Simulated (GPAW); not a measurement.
Computed results, one entry a study.

```
! title: N2 in line between two Ta chains: transmission at several levels
! method: GPAW LCAO, PAW setups; Landauer transmission from Green's functions with principal layers (ASE), zero bias (and 1 further level or step)
! program: GPAW 26.7.0
! settings of one run: DZP basis, PBE, grid spacing 0.18 Å, smearing width 0.1 eV, energies (-2, 2, 0.05) eV, broadening 0.0001 eV, 1×1×2 SCF mesh, 10 k-points along the leads, period 12 Å, temperature 500 K, bias (0.1, 0.2, 0.5, 1, 1.5, 2) V
! cost: 6 runs, 20 min in all on 1 thread of Arm Neoverse V1, shared host (the runs of this entry)
! notes: The geometry was built from estimated bond lengths and not relaxed, so the numbers describe this model structure. The run had no spin polarisation, so a magnetic state, which chains and small molecules with open shells often have, wasn’t tested. Spin-orbit coupling is left out, which matters for the heavy atoms here. The currents use the zero-bias T(E) throughout, which holds only while the bias is small against the distance to the nearest feature.
! conductance: 1.91 G₀
! transmission at the Fermi level, mean of the spins: 1.91
CELL_PARAMETERS angstrom
9.00000 0.00000 0.00000
0.00000 9.00000 0.00000
0.00000 0.00000 35.78280
ATOMIC_POSITIONS crystal
Ta 0.50000 0.50000 0.03354
Ta 0.50000 0.50000 0.10061
Ta 0.50000 0.50000 0.16768
Ta 0.50000 0.50000 0.23475
Ta 0.50000 0.50000 0.30182
Ta 0.50000 0.50000 0.36889
Ta 0.50000 0.50000 0.43596
N 0.50000 0.50000 0.48407
N 0.50000 0.50000 0.51593
Ta 0.50000 0.50000 0.56404
Ta 0.50000 0.50000 0.63111
Ta 0.50000 0.50000 0.69818
Ta 0.50000 0.50000 0.76525
Ta 0.50000 0.50000 0.83232
Ta 0.50000 0.50000 0.89939
Ta 0.50000 0.50000 0.96646
```

```
! title: Ballistic transport through a Ti chain with two Al atoms in line, cheap and dear
! method: GPAW LCAO, PAW setups; Landauer transmission from Green's functions with principal layers (ASE), zero bias (and 1 further level or step)
! program: GPAW 26.7.0
! settings of one run: DZP basis, PBE, grid spacing 0.2 Å, smearing width 0.1 eV, energies (-2, 2, 0.05) eV, broadening 0.0001 eV, 1×1×2 SCF mesh, 10 k-points along the leads, period 11.5 Å, temperature 200 K, bias (0.1, 0.2, 0.5, 1, 1.5, 2) V
! cost: 6 runs, 18 min in all on 1 thread of Arm Neoverse V1, shared host (the runs of this entry)
! notes: The geometry was built from estimated bond lengths and not relaxed, so the numbers describe this model structure. The run had no spin polarisation, so a magnetic state, which chains and small molecules with open shells often have, wasn’t tested. The currents use the zero-bias T(E) throughout, which holds only while the bias is small against the distance to the nearest feature.
! conductance: 2.52 G₀
! transmission at the Fermi level, mean of the spins: 2.53
CELL_PARAMETERS angstrom
9.00000 0.00000 0.00000
0.00000 9.00000 0.00000
0.00000 0.00000 36.98740
ATOMIC_POSITIONS crystal
Ti 0.50000 0.50000 0.03109
Ti 0.50000 0.50000 0.09328
Ti 0.50000 0.50000 0.15546
Ti 0.50000 0.50000 0.21764
Ti 0.50000 0.50000 0.27983
Ti 0.50000 0.50000 0.34201
Ti 0.50000 0.50000 0.40419
Al 0.50000 0.50000 0.46756
Al 0.50000 0.50000 0.53244
Ti 0.50000 0.50000 0.59581
Ti 0.50000 0.50000 0.65799
Ti 0.50000 0.50000 0.72017
Ti 0.50000 0.50000 0.78236
Ti 0.50000 0.50000 0.84454
Ti 0.50000 0.50000 0.90672
Ti 0.50000 0.50000 0.96891
```

[Logs are printed without paths, hosts, clocks, repeated set-up lines and the standing remarks that a program may print on its own settings, such as how far it seeks lower states.]

[Hosts, paths, dates, database ids (printed as entryN), source tags and the programs' standing remarks are cut or masked in the printed files.]
